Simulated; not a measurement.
# Simulated STM of Ta(110)-(2x2)-Te, hollow site, part 4 of 4

What would an STM show on Ta(110)-(2x2)-Te, hollow site at several biases?

Plane-wave DFT, LDA, built-in PAW (the session's first sound run).

So far, work function, upper face (eV): step 2 (relaxing the slab, LDA) 4.88; step 3 (band densities for the images, LDA) 4.90; step 4 (another functional: hamiltonian.xc = "r2scan") 4.76; step 5 (another functional: hamiltonian.xc = "rpbe") 4.56.

**7. The same run with other settings**

Level of this step: plane-wave DFT, LDA, built-in PAW; Tersoff-Hamann images.

An input spoilt on purpose, to show how the run answers: it repeats the earlier run that gave the images with basis.ecutwfc to 30, and scf.max_iter set to 100; its output block differs too.

The input, input.yaml:

```yaml
crystal:
  lattice:
    - [5.7330881731, 0.0, 0.0]
    - [1.911029391, 5.4052073657, 0.0]
    - [0.0, 0.0, 26.7294857125]
  atoms:
    - { symbol: Ta, position: [0.0, 0.0, 0.3180008808] }
    - { symbol: Ta, position: [0.0, 0.5, 0.3180008808] }
    - { symbol: Ta, position: [0.5, 0.0, 0.3180008808] }
    - { symbol: Ta, position: [0.5, 0.5, 0.3180008808] }
    - { symbol: Ta, position: [0.25, 0.25, 0.4055642358] }
    - { symbol: Ta, position: [0.25, 0.75, 0.4055642358] }
    - { symbol: Ta, position: [0.75, 0.25, 0.4055642358] }
    - { symbol: Ta, position: [0.75, 0.75, 0.4055642358] }
    - { symbol: Ta, position: [-0.0001461006, -0.0001461006, 0.4877307019] }
    - { symbol: Ta, position: [-0.0001929711, 0.4998651212, 0.4902642003] }
    - { symbol: Ta, position: [0.4998651212, -0.0001929711, 0.4902642003] }
    - { symbol: Ta, position: [0.4998323801, 0.4998323801, 0.4910266476] }
    - { symbol: Ta, position: [0.2538583851, 0.2538583851, 0.5717003553] }
    - { symbol: Ta, position: [0.227087048, 0.7724297746, 0.571721991] }
    - { symbol: Ta, position: [0.7724297746, 0.227087048, 0.571721991] }
    - { symbol: Ta, position: [0.7453984119, 0.7453984119, 0.5716985152] }
    - { symbol: Te, position: [0.4992626057, 0.4992626057, 0.6487017534] }
kpoints:
  mp_grid: { grid: [12, 12, 1] }
hamiltonian:
  xc: lda
scf:
  occupations: { method: fermi_dirac, width: 0.05 }
  convergence: { dr2_threshold: 1.0e-09 }
  n_extra_bands: 33
  max_iter: 100
efield:
  axis: 3
  dipole_correction: true
  ramp_position: 0.97
  ramp_width: 0.06
output:
  band_densities: [{ e_range: [-0.4, 0] }, { e_range: [0, 0.4] }]
  write_potential: true
  write_density: true
  volumetric_format: npy
basis:
  ecutwfc: 30
```

Run with:

```sh
$ dft run input.yaml --threads 4 --pin off --max-ram 12288MiB --backend cpu --events-out ev --progress --plain --runs-dir out
```

Numbers of over 12 decimals in the logs are rounded to 6 here.

The log of the run:

```text
Warning: basis.ecutwfc = 30 eV is below the records' recommended 420 eV, and the density's cutoff is lower with it unless basis.ecutrho_ratio is high enough to keep the records' density cutoff: compare with a run at a higher cutoff
[...]
Crystal: 17 atoms, lattice volume = 828.307 Å³
Basis set: ecut = 30 eV, 309 PW (Γ)
Bands: 145, of which v1, the nominal top of the filled ones, is band 112 counted from 1 (111 counted from 0)
Symmetry: 2 space group operations
[...]
k-points: 43 of 144 (time reversal used)
[...]
SCF iter   1: F=—  HF=-157888.682009 eV  |F-HF|=—  |Δ(HF+E_count)|=         —  Δρ=5.81e-1  dr2=8.42e3  ethr=1.77e-3  p=0.066 e·Å  D=1.44e-2 V/Å  ΔV_dip=-0.38 eV  dr2_dipole=8.29e1  V_vac-E_F(+/−)=-3.46/-3.07 eV  ⟨swp⟩=1.0  Hψ=13229  notcnv=0
[...]
SCF iter  16: F=-154546.766482 eV  HF=-154546.766482 eV  |F-HF|=0.00e0  |Δ(HF+E_count)|=   6.23e-7  Δρ=1.34e-7  dr2=2.53e-10  ethr=1.00e-12  p=-1.130 e·Å  D=-2.47e-1 V/Å  ΔV_dip=6.60 eV  dr2_dipole=7.89e-12  V_vac-E_F(+/−)=43.60/37.67 eV  ⟨swp⟩=34.0  Hψ=70483  notcnv=0
WARN: efield: at this solve's end the planar-averaged density reaches 5.36e-3 e/Å³ inside the ramp window [0.9326, 0.0674] (bound 1e-5 e/Å³); the window's nearer edge stands 6.70 Å from this solve's nearest atom along the axis. Its work functions, free energy, forces, stress, dipole, levels and responses can be off, and this figure does not tell by how much. The cell may have no vacuum along `efield.axis`. A short vacuum, a low `basis.ecutwfc` or `basis.ecutrho_ratio` and negative occupations (`scf.occupations.method`) can put density there. See the manual's quickstart, § The vacuum guard
SCF 1 converged in 16 iterations: F = -154546.766482 eV  dr2 = 2.53e-10
[...]
WARN: The input density's exchange-correlation potential varies sharply where the density is thin. Do not read a vacuum level from v_tot or v_xc, or from such a field of the output density. On a cell that repeats whose density bears no net charge and no dipole along the vacuum's axis use v_es (v_loc + v_h of the components); under efield.dipole_correction with no amplitude use v_es + v_field, which holds any external [...]
SCF converged after 16 iterations
Free energy (F): -154546.766482 eV
[...]
Internal energy: -154546.758779 eV  (E = F + TS)
E sigma→0 (E₀):  -154546.762631 eV
Entropy (-TS):   -0.007702 eV (-0.453 meV/atom)
Fermi energy:    4.035366 eV
Dipole field:    D = -0.246833 V/Å  (p = -1.129881 e·Å, saw-weighted, corrected)
Work function:   Φ+ = 43.5954 eV (in doubt: plateau slope 1.7e0 eV/Å)   Φ− = 37.6675 eV (in doubt: plateau slope 1.4e0 eV/Å)
[...]
Vacuum region:   at the solve's end the planar-averaged density reaches 5.36e-3 e/Å³ inside the ramp window [0.9326, 0.0674] (bound 1e-5 e/Å³)
[...]
--- Band table (eV; the first three rows and the last of 43) ---
  k-point 0: bands = [... 108 lower, 2.0357, 2.3034, 3.8629, 4.8134, 5.3959, 5.9228, 6.2162, 7.4183, ... 29 higher]
  k-point 1: bands = [... 108 lower, -3.4180, -1.3082, 0.6037, 2.7301, 3.5654, 3.7241, 5.2028, 7.1004, ... 29 higher]
  k-point 2: bands = [... 108 lower, -4.0642, -2.1302, -0.9132, 0.2792, 1.5763, 3.2396, 3.6406, 5.0608, ... 29 higher]
  k-point 42: bands = [... 108 lower, 10.7469, 11.8653, 14.7300, 15.4651, 16.0350, 17.2297, 17.7392, 19.0830, ... 29 higher]
--- Band densities, each state counted as filled ---
  window                                       electrons  max residual (eV)  cut levels
  e_range: [-0.4, 0]                            0.708333             2.7e-6           0
  e_range: [0, 0.4]                             0.361111             1.6e-4           0
```

Elapsed: 33 s, on 4 threads of Arm Neoverse V1, shared host; peak memory 0.57 GiB.

| quantity | this run | earlier run | difference |
| --- | --- | --- | --- |
| work function, upper face (eV) | 43.60 | 4.897 | 39 |
| work function, lower face (eV) | 37.67 | 5.082 | 33 |
| dipole along the normal (e·Å) | -1.130 | 0.03163 | -1.2 |
| decay constant at -0.4 V (Å⁻¹) | 0.7779 | 1.288 | -0.51 |
| decay constant at +0.4 V (Å⁻¹) | 0.8457 | 1.261 | -0.42 |

What moves beyond 0.01 in its unit (for the dipole 0.5 % and 5e-5 e·Å): dipole along the normal (-1.16 e·Å), work function, upper face (+38.7 eV), work function, lower face (+32.6 eV), decay constant at -0.4 V (-0.51 Å⁻¹) and decay constant at +0.4 V (-0.416 Å⁻¹).

With this change the program also warns of density in the ramp of the sawtooth; these numbers are not the system's.

**8. Summary of results**

```json
{"work function": "4.90 eV", "filled states, sample bias -0.05 V, setpoint the mean density at 2.5 Å": "corrugation 1.1 Å, highest over Te", "filled states, sample bias -0.05 V, setpoint the mean density at 4 Å": "corrugation 0.89 Å, highest over Te", "filled states, sample bias -0.4 V, setpoint the mean density at 2.5 Å": "corrugation 1.3 Å, highest over Te", "filled states, sample bias -0.4 V, setpoint the mean density at 4 Å": "corrugation 1.0 Å, highest over Te", "filled states, sample bias -1.2 V, setpoint the mean density at 2.5 Å": "corrugation 1.4 Å, highest over Te", "filled states, sample bias -1.2 V, setpoint the mean density at 4 Å": "corrugation 1.0 Å, highest over Te", "empty states, sample bias +0.05 V, setpoint the mean density at 2.5 Å": "corrugation 0.91 Å, highest over Te", "empty states, sample bias +0.05 V, setpoint the mean density at 4 Å": "corrugation 0.64 Å, highest over Te", "empty states, sample bias +0.4 V, setpoint the mean density at 2.5 Å": "corrugation 1.0 Å, highest over Te", "empty states, sample bias +0.4 V, setpoint the mean density at 4 Å": "corrugation 0.69 Å, highest over Te", "empty states, sample bias +1.2 V, setpoint the mean density at 2.5 Å": "corrugation 0.99 Å, highest over Te", "empty states, sample bias +1.2 V, setpoint the mean density at 4 Å": "corrugation 0.74 Å, highest over Te"}
```

In words: The bright spots lie over Te in the filled states and over Te in the empty states, with corrugations from 0.64 to 1.4 Å. Between 3 and 5 Å the density falls as exp(−2κz) with κ from 1.22 to 1.31 Å⁻¹, so the current drops by a factor of 11 to 14 per ångström. Windows of 0.1 eV or less hold few states of the mesh, so their images are sensitive to sampling. The Tersoff-Hamann model takes an s-wave tip and leaves out forces between tip and sample. Images nearer than 3 Å are at the edge of what it can describe. The in-plane cell was held at the value typed in, not relaxed. Spin-orbit coupling is left out, which matters for the bands of elements this heavy.

[Logs are printed without paths, hosts, clocks, repeated set-up lines and the standing remarks that a program may print on its own settings, such as how far it seeks lower states.]

[Hosts, paths, dates, database ids (printed as entryN), source tags and the programs' standing remarks are cut or masked in the printed files.]
